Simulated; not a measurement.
# Simulated STM of 1 layer of CaS on Ag(100), part 2 of 2

Wanted: filled- and empty-state images of 1 layer of CaS on Ag(100).

Plane-wave DFT, PBE-D3(BJ), built-in PAW (the session's first sound run).

So far, work function, upper face (eV): step 2 (relaxing the slab) 3.28; step 3 (images and spectra) 3.24.

## 5. Varying the input: magnetization = {"spin_polarized": true}

This step: plane-wave DFT, PBE-D3(BJ), built-in PAW; Tersoff-Hamann images, but for the change named below.

Another changed input: it repeats the earlier run that gave the images with magnetization to spin_polarized: true; its output block differs too.

Contents of input.yaml:

```yaml
crystal:
  lattice:
    - [4.02343758, 0.0, 0.0]
    - [0.0, 4.02343758, 0.0]
    - [0.0, 0.0, 25.735]
  atoms:
    - { symbol: Ag, position: [0.0, 0.5, 0.330289489] }
    - { symbol: Ag, position: [0.5, 0.0, 0.330289489] }
    - { symbol: Ag, position: [0.0, 0.0, 0.4097532543] }
    - { symbol: Ag, position: [0.5, 0.5, 0.4097532543] }
    - { symbol: Ag, position: [0.0, 0.5, 0.4905607797] }
    - { symbol: Ag, position: [0.5, 0.0, 0.4905607797] }
    - { symbol: Ag, position: [0.0, 0.0, 0.5649858168] }
    - { symbol: Ag, position: [0.5, 0.5, 0.5813486771] }
    - { symbol: S, position: [0.5, 0.5, 0.6843500885] }
    - { symbol: Ca, position: [0.0, 0.0, 0.6786805727] }
kpoints:
  mp_grid: { grid: [16, 16, 1] }
hamiltonian:
  xc: pbe
  dispersion: d3bj
scf:
  occupations: { method: fermi_dirac, width: 0.05 }
  convergence: { dr2_threshold: 1.0e-09 }
  n_extra_bands: 22
efield:
  axis: 3
  dipole_correction: true
  ramp_position: 0.97
  ramp_width: 0.06
output:
  band_densities: [{ e_range: [-0.5, 0] }, { e_range: [0, 0.5] }]
  write_potential: true
  write_density: true
  volumetric_format: npy
magnetization:
  spin_polarized: true
```

Run with:

```console
$ dft run input.yaml --threads 4 --pin off --max-ram 6144MiB --backend cpu --events-out ev --progress --plain --runs-dir out
```

Run time: 1.8 min. Hardware: 4 threads of Intel Xeon Platinum 8375C at 2.90GHz (Ice Lake), shared host; peak memory 3.7 GiB.

Numbers from this step:

- dipole along the normal: 0.08637 e·Å
- corrugation at -0.5 V, setpoint from 2.5 Å, polarised tip: 0.7751 Å
- decay constant at +0.5 V: 0.8329 Å⁻¹
- corrugation at +0.5 V, setpoint from 2.5 Å, polarised tip: 0.1878 Å

Tip height over the top atom over a1 and a2. Constant current at the density 1.108e-04 e/Å^3, sample bias -0.5 V.

Ten even steps from '0' (2.09 Å) to '9' (2.87 Å):
```
000000001112222221110000000
000000011222233222211000000
000001122333344333322110000
000011223344455444332211000
000112334455555555443321100
000123345566666666554332100
001223456677777777665432210
011234566778888887766543211
112334567788888888776543321
112345677889999998877654321
122345678899999999887654322
222345678899999999887654322
223455678899999999887655432
223455678899999999887655432
222345678899999999887654322
122345678899999999887654322
112345677889999998877654321
112334567788888888776543321
011234566778888887766543211
001223456677777777665432210
000123345566666666554332100
000112334455555555443321100
000011223344455444332211000
000001122333344333322110000
000000011222233222211000000
000000001112222221110000000
000000000111222211100000000
```
Columns: a1 from 0 to 0.963; rows upwards: a2 from 0 to 0.963.

Tip height over the top atom over a1 and a2. Constant current at the density 4.048e-04 e/Å^3, sample bias +0.5 V.

Values in Å, 12 rows by 16 columns, each cell a mean:
```
2.53 2.53 2.51 2.49 2.47 2.45 2.44 2.43 2.42 2.43 2.44 2.46 2.48 2.50 2.52 2.53
2.51 2.51 2.50 2.49 2.48 2.47 2.47 2.46 2.46 2.46 2.47 2.48 2.49 2.50 2.51 2.51
2.48 2.49 2.49 2.49 2.49 2.50 2.50 2.51 2.51 2.51 2.50 2.50 2.49 2.49 2.49 2.48
2.45 2.46 2.47 2.49 2.51 2.53 2.54 2.55 2.55 2.55 2.53 2.52 2.50 2.48 2.47 2.46
2.43 2.44 2.46 2.49 2.52 2.55 2.57 2.58 2.58 2.58 2.56 2.54 2.51 2.48 2.45 2.43
2.42 2.43 2.46 2.49 2.53 2.56 2.58 2.60 2.60 2.59 2.57 2.55 2.51 2.48 2.44 2.42
2.42 2.43 2.46 2.49 2.53 2.55 2.58 2.59 2.59 2.59 2.57 2.54 2.51 2.48 2.45 2.43
2.44 2.45 2.46 2.49 2.52 2.54 2.56 2.57 2.57 2.57 2.55 2.53 2.51 2.48 2.46 2.44
2.47 2.47 2.48 2.49 2.50 2.51 2.52 2.53 2.53 2.53 2.52 2.51 2.50 2.49 2.48 2.47
2.50 2.50 2.49 2.49 2.49 2.49 2.49 2.49 2.49 2.49 2.49 2.49 2.49 2.49 2.50 2.50
2.52 2.52 2.51 2.49 2.48 2.46 2.45 2.44 2.44 2.45 2.45 2.47 2.48 2.50 2.51 2.52
2.53 2.53 2.51 2.49 2.47 2.45 2.43 2.42 2.42 2.42 2.44 2.46 2.48 2.50 2.52 2.53
```
Columns: a1 from 0 to 0.963; rows upwards: a2 from 0 to 0.963.

```csv
quantity,this run,earlier run,difference
"work function, upper face (eV)",3.241,3.241,1.9e-5
"work function, lower face (eV)",4.206,4.206,-1.8e-5
dipole along the normal (e·Å),0.08637,0.08638,-3.3e-6
decay constant at -0.5 V (Å⁻¹),1.046,1.046,6.5e-6
"corrugation at -0.5 V, setpoint from 2.5 Å (Å)",0.7751,0.7751,8.5e-7
decay constant at +0.5 V (Å⁻¹),0.8329,0.8328,1.2e-5
"corrugation at +0.5 V, setpoint from 2.5 Å (Å)",0.1878,0.1878,1.4e-6
```

Nothing in the table moves by 0.01 in its unit (for the dipole 0.5 % and 5e-5 e·Å). The run took 14 SCF cycles against 10.

## 6. Results

```json
{
  "work function": "3.24 eV",
  "filled states, sample bias -0.1 V, setpoint the mean density at 2.5 Å": "corrugation 0.54 Å, highest over S",
  "filled states, sample bias -0.1 V, setpoint the mean density at 4 Å": "corrugation 0.23 Å, highest over S",
  "filled states, sample bias -0.5 V, setpoint the mean density at 2.5 Å": "corrugation 0.78 Å, highest over S",
  "filled states, sample bias -0.5 V, setpoint the mean density at 4 Å": "corrugation 0.48 Å, highest over S",
  "filled states, sample bias -1 V, setpoint the mean density at 2.5 Å": "corrugation 0.78 Å, highest over S",
  "filled states, sample bias -1 V, setpoint the mean density at 4 Å": "corrugation 0.48 Å, highest over S",
  "empty states, sample bias +0.1 V, setpoint the mean density at 2.5 Å": "corrugation 0.15 Å, highest over S",
  "empty states, sample bias +0.1 V, setpoint the mean density at 4 Å": "corrugation 0.023 Å, highest over S",
  "empty states, sample bias +0.5 V, setpoint the mean density at 2.5 Å": "corrugation 0.19 Å, highest over S",
  "empty states, sample bias +0.5 V, setpoint the mean density at 4 Å": "corrugation 0.035 Å, highest over S",
  "empty states, sample bias +1 V, setpoint the mean density at 2.5 Å": "corrugation 0.26 Å, highest over S",
  "empty states, sample bias +1 V, setpoint the mean density at 4 Å": "corrugation 0.062 Å, highest over S"
}
```

**Reading.** The bright spots lie over S in the filled states and over S in the empty states, with corrugations from 0.023 to 0.78 Å. Between 3 and 5 Å the density falls as exp(−2κz) with κ from 0.83 to 1.08 Å⁻¹, so the current drops by a factor of 5.3 to 8.8 per ångström. Windows of 0.1 eV or less hold few states of the mesh, so their images are sensitive to sampling. The Tersoff-Hamann model takes an s-wave tip and leaves out forces between tip and sample. Images nearer than 3 Å are at the edge of what it can describe. The metal is strained in the plane to fit the layer, and one registry was run. Spin-orbit coupling is left out, which matters for the bands of elements this heavy.

[Logs are printed without paths, hosts, clocks, repeated set-up lines and the standing remarks that a program may print on its own settings, such as how far it seeks lower states.]

[Hosts, paths, dates, database ids (printed as entryN), source tags and the programs' standing remarks are cut or masked in the printed files.]
